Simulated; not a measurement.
# Gaps and decay in SnS2/ZnCl2 stacks, part 3 of 4

Wanted: band edges and complex bands along the stacking of SnS2/ZnCl2. The crystals are SnS2 1T layers and ZnCl2 1T layers, on a common net of side 3.68 Å (+0.0 % and +2.2 % against typed lattice constants near PBE's). Layer spacings come from each crystal relaxed along the normal on that net, and the joins take the mean spacing. The stacks are then relaxed. The first steps treat the bulk crystals alone.

PBE+D3(BJ) DFT, plane waves, PAW files (the session's first sound run).

So far, gap on path (eV): step 3 (the bulk crystal and its band edges, strain 0, crystal SnS2 1T layers) 1.19; step 5 (band edges, strain 0.0222, crystal ZnCl2 1T layers) 3.86.

### Step 7. Band edges of the superlattice, atomic layers of each crystal 6×6

This step: PBE DFT, plane waves, PAW files.

The band edges of this cell are searched, off the mesh as well. The next step's energy window follows from its gap.

Contents of input.yaml:

```yaml
crystal:
  lattice:
    - [3.68, 0.0, 0.0]
    - [-1.84, 3.1869734859, 0.0]
    - [0.0, 0.0, 22.9878086378]
  atoms:
    - { symbol: S, position: [0.3333333333, 0.6666666667, 0.0007285079] }
    - { symbol: Sn, position: [0.0, 0.0, 0.0647826345] }
    - { symbol: S, position: [0.6666666667, 0.3333333333, 0.1288679184] }
    - { symbol: S, position: [0.3333333333, 0.6666666667, 0.2513717094] }
    - { symbol: Sn, position: [0.0, 0.0, 0.3154569932] }
    - { symbol: S, position: [0.6666666667, 0.3333333333, 0.3795111198] }
    - { symbol: Cl, position: [0.3333333333, 0.6666666667, 0.5096979083] }
    - { symbol: Zn, position: [0.0, 0.0, 0.567074419] }
    - { symbol: Cl, position: [0.6666666667, 0.3333333333, 0.6245082892] }
    - { symbol: Cl, position: [0.3333333333, 0.6666666667, 0.7557313386] }
    - { symbol: Zn, position: [0.0, 0.0, 0.8131652088] }
    - { symbol: Cl, position: [0.6666666667, 0.3333333333, 0.8705417194] }
kpoints:
  mp_grid: { grid: [8, 8, 2] }
  band_path: { path: [VBM, CBM], npoints: 24 }
scf:
  occupations: { method: fixed }
  max_iter: 120
hamiltonian:
  xc: pbe
output:
  eigenvalues: true
  write_potential: true
  write_density: true
  volumetric_format: npy
  elf: true
```

Command:

```bash
> dft run input.yaml --threads 4 --pin off --max-ram 8192MiB --backend cpu --events-out ev --progress --plain --runs-dir out
```

Numbers of over 12 decimals in the logs are rounded to 6 here.

Log:

```text
[...]
Crystal: 12 atoms, lattice volume = 269.602 Å³
Basis set: ecut = 420 eV, 5297 PW (Γ)
Bands: 64, of which v1, the nominal top of the filled ones, is band 52 counted from 1 (51 counted from 0)
Symmetry: 12 space group operations
[...]
k-points: 20 of 128
[...]
SCF iter   1: F=—  HF=-26621.302235 eV  |F-HF|=—  |Δ(HF+E_count)|=         —  Δρ=1.25e-3  dr2=1.75e-2  ethr=1.77e-3  ⟨swp⟩=4.7  Hψ=4508  notcnv=0  defer=200
[...]
SCF iter   8: F=-26621.299281 eV  HF=-26621.299281 eV  |F-HF|=2.00e-8  |Δ(HF+E_count)|=   1.70e-7  Δρ=3.43e-6  dr2=7.00e-8  ethr=9.62e-11  ⟨swp⟩=10.9  Hψ=6481  notcnv=0
SCF 1 converged in 8 iterations: F = -26621.299281 eV  dr2 = 7.00e-8
[...]
SCF converged after 8 iterations
Free energy (F): -26621.299281 eV
[...]
Internal energy: -26621.299281 eV  (E = F + TS)
E sigma→0 (E₀):  -26621.299281 eV
Fermi energy:    5.138729 eV
[...]
--- Band table (eV; the first three rows and the last of 20) ---
  k-point 0: bands = [... 48 lower, 4.8842, 4.9561, 4.9709, 4.9709, 7.2372, 7.8967, 8.1554, 8.6245, ... 8 higher]
  k-point 1: bands = [... 48 lower, 4.8843, 4.9149, 4.9709, 4.9709, 7.2823, 7.7854, 8.2558, 8.5936, ... 8 higher]
  k-point 2: bands = [... 48 lower, 4.4511, 4.9669, 5.0438, 5.0833, 7.8749, 8.0586, 8.5307, 8.8021, ... 8 higher]
  k-point 19: bands = [... 48 lower, 4.0783, 4.3127, 4.6736, 4.8368, 7.4346, 7.8836, 9.0827, 9.2455, ... 8 higher]
```

Elapsed: 26 s, on 4 threads of Intel Xeon 6975P-C (Granite Rapids), shared host; peak memory 0.97 GiB; 100 s of CPU time.

This step gave:

```
free energy         : -26621.2993 eV
gap on the k-mesh   : 1.528 eV
gap on path         : 1.528 eV, by band count; negative where bands overlap
edge places on path : 0, 0.6648 1/A along the path
```

Electronic bands along the path, in eV, zero at the Fermi level (highest filled level under fixed occupations); v1 is the highest filled band, c1 the lowest empty one:

```tsv
point	v4	v3	v2	v1	c1	c2	c3	c4
VBM	-0.71	-0.53	-0.42	0.00	2.84	2.92	3.83	3.87
halfway	-0.74	-0.44	-0.33	-0.21	1.98	2.24	3.60	3.77
CBM	-0.72	-0.52	-0.47	-0.25	1.53	1.67	3.32	3.39
```

Electrostatic potential energy in the ca plane at fractional y = 0.000, with atoms of Sn and Zn within 0.2 Å of it. With pseudopotentials it is smooth inside the atoms' cores, unlike the true potential.

Values in eV, 6 rows by 16 columns, each cell a mean:
```
 -2   4  -4   9  11   9  -4   3  -1  10  11   9  -9 -15   7  11
  5  -6   3   9  11   9   2  -5   5  10  11   9   4   1   8  11
  6   7   6   7  11   7   6   7   6   8  11   7   8   8   7  10
  6   5   6   8  11   7   6   5   6   9  11   8   7   7   7  11
  3  -8   0   9  11   9  -1  -8   4  10  11   9  -1  -5   8  11
 -3  10  -3   9  11   9  -3   9  -2  10  11   9 -11 -17   6  11
```
Columns run along c (16.0 Å, from fractional 0.00 to 0.70 of the cell; values clipped at the 3rd and 97th percentile), rows up along a (3.7 Å). Atoms in or near the plane, at fractional coordinates: Sn at (0.06, 0.00), Sn at (0.32, 0.00), Zn at (0.57, 0.00).

Valence density in the ca plane at fractional y = 0.000, with atoms of Sn and Zn within 0.2 Å of it. It is the smooth field of the valence electrons, not physical close to the nuclei.

Values in e/Å³, 6 rows by 16 columns, each cell a mean:
```
 0  0  2  5  0  0  0  0  5  3  0  0  0  0  8  1
 0  0  0  0  0  0  0  0  0  0  0  0  0  0  0  0
 0  0  0  0  0  0  0  0  0  0  0  0  0  0  0  0
 0  0  0  0  0  0  0  0  0  0  0  0  0  0  0  0
 0  0  1  1  0  0  0  0  1  0  0  0  0  0  1  0
 0  0  3  7  0  0  0  0 10  6  0  0  0  0 15  1
```
Columns run along c (16.0 Å, from fractional 0.19 to 0.89 of the cell), rows up along a (3.7 Å). Atoms in or near the plane, at fractional coordinates: Sn at (0.32, 0.00), Zn at (0.57, 0.00), Zn at (0.81, 0.00).

ELF in the ca plane at fractional y = 0.000, with atoms of Sn and Zn within 0.2 Å of it. It is the smooth field of the valence electrons, not physical close to the nuclei.

Ten even steps from '0' (0.00) to '9' (0.76), each cell a mean:
```
32100000012320013210000000111000110000000011
33321000123332233332100001211111121100001111
46653002466533334665300135542111355410024553
68986103799752247898610268974113799730048986
79997204899852147999720279995114899840059998
79997104899852247999720279985114899830058997
57874102678643236787510157763112577620036774
34432001245433333443200023321111233200012331
33210000012321023221000000111001110000000111
32100000012310003210000000110000110000000011
```
Columns run along c (16.0 Å, from fractional 0.10 to 0.79 of the cell), rows up along a (3.7 Å). Atoms in or near the plane, at fractional coordinates: Sn at (0.32, 0.00), Zn at (0.57, 0.00).

The searched edges give 1.53 eV, as on the mesh.

### Step 8. Minibands and complex bands along the stacking, atomic layers of each crystal 6×6, gap between the searched band edges 1.52834 eV

This step: PBE DFT, plane waves, PAW files; complex bands by layer matching along the plane's normal.

The whole cell is now the period, so open channels are minibands and Im kz is the decay through the stack.

input.yaml, as its differences from that of step 7:

```diff
@@ -20,3 +20,2 @@
   mp_grid: { grid: [8, 8, 2] }
-  band_path: { path: [VBM, CBM], npoints: 24 }
 scf:
@@ -28,5 +27,6 @@
   eigenvalues: true
-  write_potential: true
-  write_density: true
-  volumetric_format: npy
-  elf: true
+  transmission:
+    leads: [[0, 0]]
+    kpoints: [[0.0, 0.0], [-0.5, 0.0]]
+    e_range: [-1.5, 3.03]
+    de: 0.06
```

Log:

```text
[...]
Crystal: 12 atoms, lattice volume = 269.602 Å³
Basis set: ecut = 420 eV, 5297 PW (Γ)
Bands: 64, of which v1, the nominal top of the filled ones, is band 52 counted from 1 (51 counted from 0)
Symmetry: 12 space group operations
[...]
k-points: 20 of 128
[...]
SCF iter   1: F=—  HF=-26621.302235 eV  |F-HF|=—  |Δ(HF+E_count)|=         —  Δρ=1.25e-3  dr2=1.75e-2  ethr=1.77e-3  ⟨swp⟩=4.7  Hψ=4508  notcnv=0  defer=200
[...]
SCF iter   8: F=-26621.299281 eV  HF=-26621.299281 eV  |F-HF|=2.00e-8  |Δ(HF+E_count)|=   1.70e-7  Δρ=3.43e-6  dr2=7.00e-8  ethr=9.62e-11  ⟨swp⟩=10.9  Hψ=6481  notcnv=0
SCF 1 converged in 8 iterations: F = -26621.299281 eV  dr2 = 7.00e-8
[...]
transmission: 29 of 58 steps passed
transmission: 58 of 58 steps passed
SCF converged after 8 iterations
Free energy (F): -26621.299281 eV
[...]
Internal energy: -26621.299281 eV  (E = F + TS)
E sigma→0 (E₀):  -26621.299281 eV
Fermi energy:    5.138729 eV
[...]
--- Band table (eV; the first three rows and the last of 20) ---
  k-point 0: bands = [... 48 lower, 4.8842, 4.9561, 4.9709, 4.9709, 7.2372, 7.8967, 8.1554, 8.6245, ... 8 higher]
  k-point 1: bands = [... 48 lower, 4.8843, 4.9149, 4.9709, 4.9709, 7.2823, 7.7854, 8.2558, 8.5936, ... 8 higher]
  k-point 2: bands = [... 48 lower, 4.4511, 4.9669, 5.0438, 5.0833, 7.8749, 8.0586, 8.5307, 8.8021, ... 8 higher]
  k-point 19: bands = [... 48 lower, 4.0783, 4.3127, 4.6736, 4.8368, 7.4346, 7.8836, 9.0827, 9.2455, ... 8 higher]
--- Transmission ---
  basis      : 109 plane waves across, 29 finite elements along
  points     : 2, as listed
  energies   : 76 from -1.500000 to 3.000000 eV about the Fermi level, 0.060000 eV apart; the leads are filled to 0.764170 eV, and channels, transmission and decay are at 0.780000 eV
  crystal 0  : Cl4Zn2S4Sn2, at the sites [0, 0], period 22.9878 Å: whole cells are its period
    offset         : up to 0.0000 Å between an atom of the period and one for which it stands
    channels       : 0.000000e0 a spin
    conductance    : none, the energies end too early or step too widely for 300 K: set another output.transmission.e_range or a lower de, or, where they end at an eighth of basis.ecutwfc, a higher one
    slowest decay  : 0.2209 /Å at (0.0000, 0.0000)
```

Run time: 16 s. Hardware: 4 threads; peak memory 0.89 GiB; 44 s of CPU time.

This step gave:

* decay constant at the filling level, zone centre: 0.2209 Å⁻¹
* decay constant at the filling level, slowest listed point: 0.2209 Å⁻¹

Lower lead, k parallel (0, 0); values up to 0.784 1/Å, a degenerate pair printed once or twice; energies at which all values exceed this have no row. The Im kz of the slowest decaying states by energy, zero at the highest filled level on the SCF mesh:

```tsv
energy (eV)	decay 1 (Å⁻¹)	decay 2 (Å⁻¹)
-1.50	0.0466	0.633
-1.32	0.0607	0.665
-1.20	0.0395	0.676
-1.02	0.0155	0.657
-0.90	0.0814	0.626
-0.72	0.112	0.530
-0.54	0.120	0.413
-0.42	0.114	0.490
-0.24	0.0488	0.393
-0.12	0.0956	0.497
0.00	0.142	0.597
0.06	0.156	0.627
0.18	0.176	0.672
0.36	0.197	0.718
0.54	0.211	0.751
0.66	0.217	0.768
0.84	0.222	-
0.96	0.223	-
1.14	0.222	-
1.32	0.216	-
1.44	0.209	-
1.62	0.193	-
1.74	0.177	-
1.92	0.141	-
2.04	0.0919	-
2.22	0.0832	-
2.40	0.0996	-
2.52	0.0838	-
2.70	0.782	-
2.82	0.0494	0.760
3.00	0.0297	0.723
```

Lower lead, k parallel (-0.5, 0); values up to 0.784 1/Å, a degenerate pair printed once or twice; energies at which all values exceed this have no row. The Im kz of the slowest decaying states by energy, zero at the highest filled level on the SCF mesh:

```tsv
energy (eV)	decay 1 (Å⁻¹)	decay 2 (Å⁻¹)	decay 3 (Å⁻¹)	decay 4 (Å⁻¹)
-1.50	0.164	0.188	-	-
-1.32	0.180	0.212	0.220	-
-1.14	0.224	0.313	-	-
-0.96	0.230	0.343	-	-
-0.78	0.177	0.234	0.347	-
-0.60	0.162	0.255	0.319	-
-0.42	0.245	0.261	-	-
-0.24	0.196	0.283	-	-
-0.06	0.305	0.389	-	-
0.00	0.310	0.411	-	-
0.12	0.319	0.445	-	-
0.30	0.328	0.482	-	-
0.48	0.333	0.510	-	-
0.66	0.334	0.533	-	-
0.84	0.331	0.550	-	-
1.02	0.324	0.565	-	-
1.20	0.311	0.577	-	-
1.38	0.285	0.586	-	-
1.56	0.171	0.288	0.594	-
1.74	0.229	0.296	0.600	-
1.92	0.300	0.605	-	-
2.10	0.316	0.608	-	-
2.28	0.323	0.610	0.778	-
2.46	0.326	0.610	0.751	-
2.64	0.324	0.610	0.724	-
2.82	0.317	0.608	0.695	-
3.00	0.286	0.321	0.606	0.664
```

At the listed wavevectors the last open channel is at -0.72 eV and the next at +2.10 eV on the grid, wider than the gap, since narrow bands can fall between grid energies. At +0.78 eV, the grid energy nearest the filling level (the middle of the gap on the SCF mesh), the slowest state at the listed wavevectors decays with κ = 0.221 Å⁻¹, its amplitude falling by e over 4.5 Å.

### Step 9. Relaxation, stack SnS2 12 / ZnCl2 12, atomic layers of each crystal 12×12

This step: PBE+D3(BJ) DFT, plane waves, PAW files.

System of this step: SnS2 (12) / ZnCl2 (12). The cell holds 24 atoms: 8 S, 4 Sn, 8 Cl and 4 Zn. Its edges and angles: a = 3.680 Å, b = 3.680 Å, c = 45.976 Å, α = 90.0°, β = 90.0°, γ = 120.0°. Regions: 0: SnS2, 12 atoms (8 S and 4 Sn); 1: ZnCl2, 12 atoms (8 Cl and 4 Zn). The structure's axis is c.

The stack is relaxed at a fixed cell, since the spacings at the joins were only estimated. The total length stays as laid.

Contents of input.yaml:

```yaml
crystal:
  lattice:
    - [3.68, 0.0, 0.0]
    - [-1.84, 3.1869734859, 0.0]
    - [0.0, 0.0, 45.9756172756]
  atoms:
    - { symbol: S, position: [0.3333333333, 0.6666666667, 0.0] }
    - { symbol: Sn, position: [0.0, 0.0, 0.0320715594] }
    - { symbol: S, position: [0.6666666667, 0.3333333333, 0.0641431189] }
    - { symbol: S, position: [0.3333333333, 0.6666666667, 0.125976695] }
    - { symbol: Sn, position: [0.0, 0.0, 0.1580482544] }
    - { symbol: S, position: [0.6666666667, 0.3333333333, 0.1901198139] }
    - { symbol: S, position: [0.3333333333, 0.6666666667, 0.25195339] }
    - { symbol: Sn, position: [0.0, 0.0, 0.2840249494] }
    - { symbol: S, position: [0.6666666667, 0.3333333333, 0.3160965089] }
    - { symbol: S, position: [0.3333333333, 0.6666666667, 0.377930085] }
    - { symbol: Sn, position: [0.0, 0.0, 0.4100016444] }
    - { symbol: S, position: [0.6666666667, 0.3333333333, 0.4420732039] }
    - { symbol: Cl, position: [0.3333333333, 0.6666666667, 0.5062352286] }
    - { symbol: Zn, position: [0.0, 0.0, 0.5350016444] }
    - { symbol: Cl, position: [0.6666666667, 0.3333333333, 0.5637680603] }
    - { symbol: Cl, position: [0.3333333333, 0.6666666667, 0.6302585336] }
    - { symbol: Zn, position: [0.0, 0.0, 0.6590249494] }
    - { symbol: Cl, position: [0.6666666667, 0.3333333333, 0.6877913652] }
    - { symbol: Cl, position: [0.3333333333, 0.6666666667, 0.7542818386] }
    - { symbol: Zn, position: [0.0, 0.0, 0.7830482544] }
    - { symbol: Cl, position: [0.6666666667, 0.3333333333, 0.8118146702] }
    - { symbol: Cl, position: [0.3333333333, 0.6666666667, 0.8783051436] }
    - { symbol: Zn, position: [0.0, 0.0, 0.9070715594] }
    - { symbol: Cl, position: [0.6666666667, 0.3333333333, 0.9358379752] }
kpoints:
  mp_grid: { grid: [8, 8, 2] }
scf:
  occupations: { method: fixed }
  max_iter: 120
hamiltonian:
  xc: pbe
  dispersion: d3bj
output:
  eigenvalues: false
  forces: true
relax:
  f_tol: 0.02
  max_steps: 40
```

Log:

```text
[...]
Crystal: 24 atoms, lattice volume = 539.205 Å³
Basis set: ecut = 420 eV, 10545 PW (Γ), exchange–correlation on 50×50×640 points (8 copies of the dense FFT grid, shifted against one another)
Bands: 128, of which v1, the nominal top of the filled ones, is band 104 counted from 1 (103 counted from 0)
Symmetry: 12 space group operations
[...]
k-points: 20 of 128
[...]
SCF iter   1: F=—  HF=-53249.216362 eV  |F-HF|=—  |Δ(HF+E_count)|=         —  Δρ=1.17e-3  dr2=1.43e-2  ethr=1.77e-3  ⟨swp⟩=4.9  Hψ=8621  notcnv=0  defer=416
[...]
SCF iter   7: F=-53249.213030 eV  HF=-53249.213030 eV  |F-HF|=5.34e-7  |Δ(HF+E_count)|=   1.05e-6  Δρ=1.01e-5  dr2=1.15e-6  ethr=4.81e-9  ⟨swp⟩=4.0  Hψ=7123  notcnv=0
SCF 1 converged in 7 iterations: F = -53249.213030 eV  dr2 = 1.15e-6
[...]
relax step   1: F+E_penalty+E_count = -53249.21302969 eV  Δ(F+E_penalty+E_count) = +0.000e0 eV  max|allowed force component| = 3.534e-2 eV/Å  Δτ_max = 0.0000 Å  (7 SCF iters, dr2 threshold 1.00e-5 eV, accepted)
[...]
SCF iter  10: F=-53249.205709 eV  HF=-53249.205709 eV  |F-HF|=8.22e-10  |Δ(HF+E_count)|=   6.28e-8  Δρ=1.72e-6  dr2=2.30e-8  ethr=4.81e-11  ⟨swp⟩=4.0  Hψ=7575  notcnv=0
SCF 2 converged in 10 iterations: F = -53249.205709 eV  dr2 = 2.30e-8
relax step   2: F+E_penalty+E_count = -53249.20570896 eV  Δ(F+E_penalty+E_count) = +7.321e-3 eV  max|allowed force component| = 6.303e-2 eV/Å  Δτ_max = 0.0907 Å  (10 SCF iters, rejected (line search))
SCF iter   1: F=—  HF=-53249.250630 eV  |F-HF|=—  |Δ(HF+E_count)|=         —  Δρ=5.29e-3  dr2=1.86e-1  ethr=8.80e-4  ⟨swp⟩=4.9  Hψ=5302  notcnv=0  defer=422
[...]
SCF iter   9: F=-53249.213475 eV  HF=-53249.213475 eV  |F-HF|=7.97e-9  |Δ(HF+E_count)|=   1.39e-7  Δρ=1.20e-6  dr2=1.62e-8  ethr=4.81e-11  ⟨swp⟩=4.0  Hψ=8355  notcnv=0
SCF 3 converged in 9 iterations: F = -53249.213475 eV  dr2 = 1.62e-8
relax step   3: F+E_penalty+E_count = -53249.21347504 eV  Δ(F+E_penalty+E_count) = -4.454e-4 eV  max|allowed force component| = 1.552e-2 eV/Å  Δτ_max = 0.0440 Å  (9 SCF iters, accepted)
SCF iter   1: F=—  HF=-53249.224050 eV  |F-HF|=—  |Δ(HF+E_count)|=         —  Δρ=2.62e-3  dr2=6.12e-2  ethr=2.43e-4  ⟨swp⟩=4.8  Hψ=4967  notcnv=0  defer=435
[...]
SCF iter   8: F=-53249.214012 eV  HF=-53249.214012 eV  |F-HF|=1.03e-8  |Δ(HF+E_count)|=   1.54e-7  Δρ=1.61e-6  dr2=3.82e-8  ethr=4.81e-11  ⟨swp⟩=4.1  Hψ=8440  notcnv=0
SCF 4 converged in 8 iterations: F = -53249.214012 eV  dr2 = 3.82e-8
relax step   4: F+E_penalty+E_count = -53249.21401172 eV  Δ(F+E_penalty+E_count) = -5.367e-4 eV  max|allowed force component| = 1.645e-2 eV/Å  Δτ_max = 0.0405 Å  (8 SCF iters, accepted)
SCF converged after 8 iterations
Free energy (F): -53249.214012 eV
[...]
Internal energy: -53249.214012 eV  (E = F + TS)
E sigma→0 (E₀):  -53249.214012 eV
Fermi energy:    5.258584 eV
[...]
--- Forces (eV/Å), atoms counted from 1 ---
  atom   1  S      0.00000000     0.00000000    -0.00100224
  atom   2  Sn     0.00000000    -0.00000000    -0.00253828
  atom   3  S     -0.00000000    -0.00000000    -0.00986017
  atom   4  S      0.00000000     0.00000000     0.00099608
  atom   5  Sn     0.00000000     0.00000000     0.00225169
  atom   6  S      0.00000000    -0.00000000     0.01644508
  atom   7  S      0.00000000     0.00000000    -0.01644508
  atom   8  Sn    -0.00000000     0.00000000    -0.00225169
  atom   9  S      0.00000000    -0.00000000    -0.00099608
  atom  10  S     -0.00000000     0.00000000     0.00986017
  atom  11  Sn    -0.00000000     0.00000000     0.00253828
  atom  12  S      0.00000000    -0.00000000     0.00100224
  atom  13  Cl     0.00000000     0.00000000    -0.00691124
  atom  14  Zn    -0.00000000     0.00000000    -0.00016489
  atom  15  Cl    -0.00000000    -0.00000000     0.00118426
  atom  16  Cl     0.00000000     0.00000000    -0.00042200
  atom  17  Zn     0.00000000     0.00000000     0.00020478
  atom  18  Cl    -0.00000000    -0.00000000     0.00225623
  atom  19  Cl     0.00000000     0.00000000    -0.00225623
  atom  20  Zn    -0.00000000    -0.00000000    -0.00020478
  atom  21  Cl    -0.00000000    -0.00000000     0.00042200
  atom  22  Cl    -0.00000000     0.00000000    -0.00118426
  atom  23  Zn     0.00000000     0.00000000     0.00016489
  atom  24  Cl     0.00000000    -0.00000000     0.00691124
  max |Σ_I F_I| component: 1.11e-16 eV/Å
--- Relaxed structure (4 steps of the walk, 3 accepted, 0 SCFs on fresh bases) ---
  F+E_penalty+E_count = -53249.21401172 eV   max|allowed force component| = 1.645e-2 eV/Å
  atoms:
    - { symbol: S, position: [0.333333, 0.666667, 0.000677512] }
    - { symbol: Sn, position: [9.300907113407958e-19, 0, 0.032742] }
    - { symbol: S, position: [0.666667, 0.333333, 0.064816] }
    - { symbol: S, position: [0.333333, 0.666667, 0.125810] }
    - { symbol: Sn, position: [-2.5976859299238536e-19, 0, 0.157861] }
    - { symbol: S, position: [0.666667, 0.333333, 0.189908] }
    - { symbol: S, position: [0.333333, 0.666667, 0.252165] }
    - { symbol: Sn, position: [2.5976859299238295e-19, 0, 0.284212] }
    - { symbol: S, position: [0.666667, 0.333333, 0.316263] }
    - { symbol: S, position: [0.333333, 0.666667, 0.377257] }
    - { symbol: Sn, position: [-9.30090711340795e-19, 0, 0.409331] }
    - { symbol: S, position: [0.666667, 0.333333, 0.441396] }
    - { symbol: Cl, position: [0.333333, 0.666667, 0.507059] }
    - { symbol: Zn, position: [1.0572540090516235e-18, 0, 0.535764] }
    - { symbol: Cl, position: [0.666667, 0.333333, 0.564506] }
    - { symbol: Cl, position: [0.333333, 0.666667, 0.630472] }
    - { symbol: Zn, position: [2.648295807689623e-19, 0, 0.659216] }
    - { symbol: Cl, position: [0.666667, 0.333333, 0.687962] }
    - { symbol: Cl, position: [0.333333, 0.666667, 0.754112] }
    - { symbol: Zn, position: [-2.648295807689608e-19, 0, 0.782857] }
    - { symbol: Cl, position: [0.666667, 0.333333, 0.811601] }
    - { symbol: Cl, position: [0.333333, 0.666667, 0.877567] }
    - { symbol: Zn, position: [-1.0572540090516218e-18, 0, 0.906309] }
    - { symbol: Cl, position: [0.666667, 0.333333, 0.935014] }
[...]
```

It took 58 s on 4 threads; peak memory 2.4 GiB.

The steps of the relaxation:

```tsv
step	energy less that of the first step (eV)	largest force component (eV/Å)
1	0.0000	0.0353
2	0.0073	0.0630
3	-0.0004	0.0155
4	-0.0010	0.0164
```

Relaxation step 2 was tried and not accepted.

Forces are held to the 12 operations that the run works with; a distortion that breaks them can't arise in this run.

The atoms that moved most (Å):

```tsv
atom	dx	dy	dz	length
Cl13	0.000	0.000	0.038	0.038
Cl24	0.000	0.000	-0.038	0.038
Zn14	0.000	0.000	0.035	0.035
Zn23	0.000	0.000	-0.035	0.035
Cl22	0.000	0.000	-0.034	0.034
Cl15	0.000	0.000	0.034	0.034
S12	0.000	0.000	-0.031	0.031
S1	0.000	0.000	0.031	0.031
```

This step gave:

```yaml
free_energy: -53249.2140 eV
fermi_energy: 5.259 eV
```

The largest force component on a free atom ends at 0.016 eV/Å.

(Part 3 of 4 ends here.)

[Logs are printed without paths, hosts, clocks, repeated set-up lines and the standing remarks that a program may print on its own settings, such as how far it seeks lower states.]

[Hosts, paths, dates, database ids (printed as entryN), source tags and the programs' standing remarks are cut or masked in the printed files.]
